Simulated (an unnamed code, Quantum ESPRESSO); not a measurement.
# 1T-PbF2, 1 layer: response to a perpendicular field, part 2 of 6

How does 1T-PbF2, 1 layer respond to a gate-like field without added charge?

Quantum ESPRESSO 7.5; plane-wave DFT, vdW-DF-cx, GBRV ultrasoft pseudopotentials made under PBE; geometry and cross-check by the unnamed code with PAW datasets.

So far: The structure; Relaxation with the unnamed code.

## (3) Ground state: no field

The zero-field run is the reference. tefield and dipfield are on already, so that all runs share k-points and boundary.

Level of this step: plane-wave DFT, vdW-DF-cx, GBRV ultrasoft pseudopotentials made under PBE (Quantum ESPRESSO 7.5). input_dft overrides the functional of the files.

File f0.in:

```
&control
  prefix = 'f0'
  outdir = './out'
  pseudo_dir = './pseudo'
  calculation = 'scf'
  tprnfor = .true.
  tefield = .true.
  dipfield = .true.
/
&system
  ibrav = 0
  nat = 3
  ntyp = 2
  ecutwfc = 40
  ecutrho = 200
  input_dft = 'vdw-df-cx'
  occupations = 'smearing'
  smearing = 'fd'
  degauss = 0.004
  edir = 3
  emaxpos = 0.97
  eopreg = 0.04
  eamp = 0.0
/
&electrons
  conv_thr = 1e-09
  mixing_beta = 0.4
  electron_maxstep = 120
  mixing_mode = 'plain'
/
ATOMIC_SPECIES
  F   18.9984  f_pbe_v1.4.uspp.F.UPF
  Pb  207.2000  pb_pbe_v1.uspp.F.UPF
CELL_PARAMETERS angstrom
  3.98434060467257 0.00000000000000 -0.00000000000000
  -1.99217030233629 3.45054018097630 -0.00000000000000
  -0.00000000000000 -0.00000000000000 19.35734462590000
ATOMIC_POSITIONS crystal
  F   0.666666666667 0.333333333333 0.448537859231
  Pb  -0.000000000000 -0.000000000000 0.499999372046
  F   0.333333333333 0.666666666667 0.551462768723
K_POINTS automatic
  12 12 1 0 0 0
```

Launch:

```bash
OMP_NUM_THREADS=1 mpirun -n 4 pw.x -nk 4 -in f0.in > f0.out
```

Log:

```text
Program PWSCF v.7.5 starts
[citation notice left out]

     Parallel version (MPI & OpenMP), running on       4 processor cores
     Number of MPI processes:                 4
     Threads/MPI process:                     1

     MPI processes distributed on     1 nodes
[...]
Current dimensions of program PWSCF are:
     Max number of different atomic species (ntypx) = 10
     Max number of k-points (npk) =  40000
     Max angular momentum in pseudopotentials (lmaxx) =  4
     Presently no symmetry can be used with electric field

     IMPORTANT: XC functional enforced from input :
     Exchange-correlation= VDW-DF-CX
                           (   1   4  27   0   1   0   0)
     Any further DFT definition will be discarded
     Please, verify this is what you really want

     K-points division:     npool     =       4
     Subspace diagonalization in iterative solution of the eigenvalue problem:
     a serial algorithm will be used

     G-vector sticks info
     --------------------
     sticks:   dense  smooth     PW     G-vecs:    dense   smooth      PW
     Sum         769     637    199                85629    61323   11141

     Using Slab Decomposition

     bravais-lattice index     =            0
     lattice parameter (alat)  =       7.5293  a.u.
     unit-cell volume          =    1795.9156 (a.u.)^3
     number of atoms/cell      =            3
     number of atomic types    =            2
     number of electrons       =        28.00
     number of Kohn-Sham states=           18
     kinetic-energy cutoff     =      40.0000  Ry
     charge density cutoff     =     200.0000  Ry
     scf convergence threshold =      1.0E-09
     mixing beta               =       0.4000
     number of iterations used =            8  plain     mixing
     Exchange-correlation= VDW-DF-CX
                           (   1   4  27   0   1   0   0)

     celldm(1)=   7.529313  celldm(2)=   0.000000  celldm(3)=   0.000000
     celldm(4)=   0.000000  celldm(5)=   0.000000  celldm(6)=   0.000000

     crystal axes: (cart. coord. in units of alat)
               a(1) = (   1.000000   0.000000  -0.000000 )
               a(2) = (  -0.500000   0.866025  -0.000000 )
               a(3) = (  -0.000000  -0.000000   4.858356 )

     reciprocal axes: (cart. coord. in units 2 pi/alat)
               b(1) = (  1.000000  0.577350  0.000000 )
               b(2) = (  0.000000  1.154701  0.000000 )
               b(3) = (  0.000000  0.000000  0.205831 )

     PseudoPot. # 1 for F  read from file:
     ./pseudo/f_pbe_v1.4.uspp.F.UPF
     Pseudo is Ultrasoft, Zval =  7.0
     Generated by new atomic code, or converted to UPF format
     Using radial grid of  799 points,  4 beta functions with:
                l(1) =   0
                l(2) =   0
                l(3) =   1
                l(4) =   1
     Q(r) pseudized with  8 coefficients,  rinner =    0.950   0.950   0.950

     PseudoPot. # 2 for Pb read from file:
     ./pseudo/pb_pbe_v1.uspp.F.UPF
     Pseudo is Ultrasoft + core correction, Zval = 14.0
     Generated by new atomic code, or converted to UPF format
     Using radial grid of  899 points,  6 beta functions with:
                l(1) =   0
                l(2) =   0
                l(3) =   1
                l(4) =   1
                l(5) =   2
                l(6) =   2
     Q(r) pseudized with  6 coefficients,  rinner =    1.000   1.000   1.000
                                                       1.000   1.000

     atomic species   valence    mass     pseudopotential
     F                 7.00    18.99840     F ( 1.00)
     Pb               14.00   207.20000     Pb( 1.00)

     No symmetry found

   Cartesian axes

     site n.     atom                  positions (alat units)
         1        F      tau(   1) = (   0.5000000   0.2886751   2.1791565  )
         2        Pb     tau(   2) = (   0.0000000  -0.0000000   2.4291749  )
         3        F      tau(   3) = (  -0.0000000   0.5773503   2.6792024  )

     number of k points=    74  Fermi-Dirac smearing, width (Ry)=  0.0040
                       cart. coord. in units 2pi/alat
        k(    1) = (   0.0000000   0.0000000   0.0000000), wk =   0.0138889
        k(    2) = (   0.0000000   0.0962250   0.0000000), wk =   0.0277778
        k(    3) = (   0.0000000   0.1924501   0.0000000), wk =   0.0277778
        k(    4) = (   0.0000000   0.2886751   0.0000000), wk =   0.0277778
        k(    5) = (   0.0000000   0.3849002   0.0000000), wk =   0.0277778
        k(    6) = (   0.0000000   0.4811252   0.0000000), wk =   0.0277778
        k(    7) = (   0.0000000  -0.5773503   0.0000000), wk =   0.0138889
        k(    8) = (   0.0833333   0.0481125   0.0000000), wk =   0.0277778
        k(    9) = (   0.0833333   0.1443376   0.0000000), wk =   0.0277778
        k(   10) = (   0.0833333   0.2405626   0.0000000), wk =   0.0277778
[...]
k(   74) = (  -0.5000000  -0.8660254   0.0000000), wk =   0.0138889

     Dense  grid:    85629 G-vectors     FFT dimensions: (  36,  36, 180)

     Smooth grid:    61323 G-vectors     FFT dimensions: (  32,  32, 150)

     Check: negative core charge=   -0.000004

     Initial potential from superposition of free atoms

     starting charge      27.9976, renormalised to      28.0000

     negative rho (up, down):  1.836E-02 0.000E+00

     %%%%%%%%%%%%%%%%%%%%%%%%%%%%%%%%%%%%%%%%%%%%%%%%%%%%%%%%%%%%%%%%%%%%%%%%
     %                                                                      %
     % You are using vdW-DF, which was implemented by the Thonhauser group. %
     % Please cite the following two papers that made this development      %
     % possible and the two reviews that describe the various versions:     %
     %                                                                      %
     %   T. Thonhauser et al., PRL 115, 136402 (2015).                      %
     %   T. Thonhauser et al., PRB 76, 125112 (2007).                       %
     %   K. Berland et al., Rep. Prog. Phys. 78, 066501 (2015).             %
     %   D.C. Langreth et al., J. Phys.: Condens. Matter 21, 084203 (2009). %
     %                                                                      %
     % If you are calculating stress with vdW-DF, please also cite:         %
     %                                                                      %
     %   R. Sabatini et al., J. Phys.: Condens. Matter 24, 424209 (2012).   %
[...]
Total length         35.1169 bohr

     total energy              =    -260.92202630 Ry
     estimated scf accuracy    <       0.51211173 Ry

     iteration #  2     ecut=    40.00 Ry     beta= 0.40
[...]
negative rho (up, down):  1.710E-02 0.000E+00

[...]
Dipole                0.0000 Ry au,          0.0000 Debye
[...]
total energy              =    -261.04452826 Ry
     estimated scf accuracy    <       0.05203115 Ry

     iteration #  3     ecut=    40.00 Ry     beta= 0.40
[...]
negative rho (up, down):  1.707E-02 0.000E+00

[...]
Dipole               -0.0001 Ry au,         -0.0002 Debye
[...]
total energy              =    -261.04891530 Ry
     estimated scf accuracy    <       0.00839025 Ry

     iteration #  4     ecut=    40.00 Ry     beta= 0.40
[...]
negative rho (up, down):  1.722E-02 0.000E+00

[...]
Dipole                0.0001 Ry au,          0.0003 Debye
[...]
total energy              =    -261.04976337 Ry
     estimated scf accuracy    <       0.00014408 Ry

     iteration #  5     ecut=    40.00 Ry     beta= 0.40
[...]
c_bands:  1 eigenvalues not converged
[...]
negative rho (up, down):  1.753E-02 0.000E+00

[...]
Dipole               -0.0000 Ry au,         -0.0000 Debye
[...]
total energy              =    -261.05009976 Ry
     estimated scf accuracy    <       0.00008754 Ry

     iteration #  6     ecut=    40.00 Ry     beta= 0.40
[...]
negative rho (up, down):  1.825E-02 0.000E+00

[...]
Dipole                0.0002 Ry au,          0.0005 Debye
[...]
total energy              =    -261.05009274 Ry
     estimated scf accuracy    <       0.00003941 Ry

     iteration #  7     ecut=    40.00 Ry     beta= 0.40
[...]
negative rho (up, down):  1.832E-02 0.000E+00

[...]
Dipole               -0.0000 Ry au,         -0.0001 Debye
[...]
total energy              =    -261.05009636 Ry
     estimated scf accuracy    <       0.00000087 Ry

     iteration #  8     ecut=    40.00 Ry     beta= 0.40
[...]
negative rho (up, down):  1.841E-02 0.000E+00

[...]
Dipole                0.0000 Ry au,          0.0000 Debye
[...]
total energy              =    -261.05009757 Ry
     estimated scf accuracy    <       0.00000024 Ry

     iteration #  9     ecut=    40.00 Ry     beta= 0.40
[...]
negative rho (up, down):  1.840E-02 0.000E+00

[...]
Dipole               -0.0000 Ry au,         -0.0001 Debye
[...]
total energy              =    -261.05009717 Ry
     estimated scf accuracy    <       0.00000003 Ry

     iteration # 10     ecut=    40.00 Ry     beta= 0.40
[...]
negative rho (up, down):  1.842E-02 0.000E+00

[...]
Dipole               -0.0000 Ry au,         -0.0001 Debye
[...]
total energy              =    -261.05009707 Ry
     estimated scf accuracy    <          4.3E-09 Ry

     iteration # 11     ecut=    40.00 Ry     beta= 0.40
[...]
negative rho (up, down):  1.841E-02 0.000E+00

[...]
Dipole               -0.0000 Ry au,         -0.0001 Debye
[...]
total energy              =    -261.05009691 Ry
     estimated scf accuracy    <          1.9E-09 Ry

     iteration # 12     ecut=    40.00 Ry     beta= 0.40
[...]
negative rho (up, down):  1.841E-02 0.000E+00

[...]
Dipole               -0.0000 Ry au,         -0.0000 Debye
[...]
End of self-consistent calculation

          k = 0.0000 0.0000 0.0000 (  7663 PWs)   bands (ev):

   -25.4728 -25.1355 -19.5529 -19.5122 -19.5122 -19.4743 -19.4743 -10.3511
    -6.9632  -6.9632  -6.7941  -6.7941  -6.4609  -6.0376  -1.2237   1.2217
     1.6720   1.9340

          k = 0.0000 0.0962 0.0000 (  7687 PWs)   bands (ev):

   -25.4627 -25.1435 -19.5519 -19.5124 -19.5037 -19.4690 -19.4688 -10.4092
    -7.0619  -7.0617  -6.7723  -6.7269  -6.4284  -5.9521  -1.1260   1.2767
     1.7580   1.9615

          k = 0.0000 0.1925 0.0000 (  7695 PWs)   bands (ev):

   -25.4347 -25.1653 -19.5495 -19.5138 -19.4971 -19.4528 -19.4371 -10.5582
    -7.2687  -7.2328  -6.7350  -6.6408  -6.3824  -5.7209  -0.8608   1.3266
     1.9231   2.0147

          k = 0.0000 0.2887 0.0000 (  7713 PWs)   bands (ev):

   -25.3953 -25.1955 -19.5479 -19.5168 -19.4986 -19.4295 -19.3818 -10.7432
    -7.4983  -7.4111  -6.6960  -6.5759  -6.3598  -5.4165  -0.5126   1.0670
     2.1515   2.4317

          k = 0.0000 0.3849 0.0000 (  7689 PWs)   bands (ev):

   -25.3531 -25.2276 -19.5489 -19.5203 -19.4996 -19.4056 -19.3246 -10.9115
    -7.7001  -7.5657  -6.6594  -6.5321  -6.3597  -5.1245  -0.2386   0.8638
     2.6808   2.9917

          k = 0.0000 0.4811 0.0000 (  7653 PWs)   bands (ev):

   -25.3156 -25.2571 -19.5515 -19.5229 -19.4990 -19.3878 -19.2825 -11.0262
    -7.8373  -7.6705  -6.6311  -6.5068  -6.3700  -4.9179  -0.1691   0.9234
     3.2514   3.3778

[...]
the Fermi energy is    -2.3872 ev

!    total energy              =    -261.05009677 Ry
     estimated scf accuracy    <          3.5E-11 Ry
     smearing contrib. (-TS)   =      -0.00000000 Ry
     internal energy E=F+TS    =    -261.05009677 Ry

     The total energy is F=E-TS. E is the sum of the following terms:
     one-electron contribution =    -966.00739812 Ry
     hartree contribution      =     492.42909312 Ry
     xc contribution           =     -81.50630246 Ry
     ewald contribution        =     294.03451068 Ry
     electric field correction =       0.00000000 Ry

     convergence has been achieved in  12 iterations

     negative rho (up, down):  1.841E-02 0.000E+00

     Forces acting on atoms (cartesian axes, Ry/au):

     atom    1 type  1   force =     0.00000002   -0.00000002    0.00406496
     atom    2 type  2   force =    -0.00000002    0.00000002    0.00000643
     atom    3 type  1   force =    -0.00000000    0.00000000   -0.00407139

     Total force =     0.005753     Total SCF correction =     0.000005

[...]
=------------------------------------------------------------------------------=
   JOB DONE.
=------------------------------------------------------------------------------=
[...]
[key lines of the parts left out:]
Dipole field         -0.0000 Ry au,
```

This step gave:

- free energy: -3551.7675 eV
- Fermi energy: -2.387 eV
- dipole along the normal: 0 e·Å
- valence top, on the run's zero: -4.686 eV
- conduction bottom, on the run's zero: -1.224 eV

The run needed 12 iterations to bring the estimated error under 1e-09 Ry; the largest force on any atom, held or free, is 0.10 eV/Å.

## (4) Electrostatic potential

The vacuum level is read from the electrostatic potential (plot_num = 11), averaged over planes.

File f0.pot.in:

```
&inputpp
  prefix = 'f0'
  outdir = './out'
  filplot = 'f0.pot.dat'
  plot_num = 11
/
```

Launch:

```bash
OMP_NUM_THREADS=1 mpirun -n 4 pp.x -in f0.pot.in > f0.pot.out
```

Numbers from this step:

| Item | Value |
| --- | --- |
| slope of the potential above | 4.58e-6 eV/Å |
| upper vacuum line continued to the top atoms, over the valence top | 7.116 eV |
| slope of the potential below | -7.08e-6 eV/Å |
| lower vacuum line continued to the bottom atoms, over the valence top | 7.116 eV |
| vacuum level at the upper face over the valence top of the mesh | 7.116 eV |
| vacuum level at the lower face over the valence top of the mesh | 7.116 eV |

The vacuum is flat to 0.1 meV/Å, so its level is well defined. Inside the slab the curve depends on the local part of the pseudopotentials; only the vacuum level has a meaning of its own.

(Part 2 of 6 ends here.)

[Logs are printed without paths, hosts, clocks, repeated set-up lines and the standing remarks that a program may print on its own settings, such as how far it seeks lower states.]

[Hosts, paths, dates, database ids (printed as entryN), source tags and the programs' standing remarks are cut or masked in the printed files.]

[Maps of the electrostatic potential energy from the unnamed code leave out the sawtooth potential of an applied field or a dipole correction, so their vacuum need not be flat; planar profiles and work functions include it.]
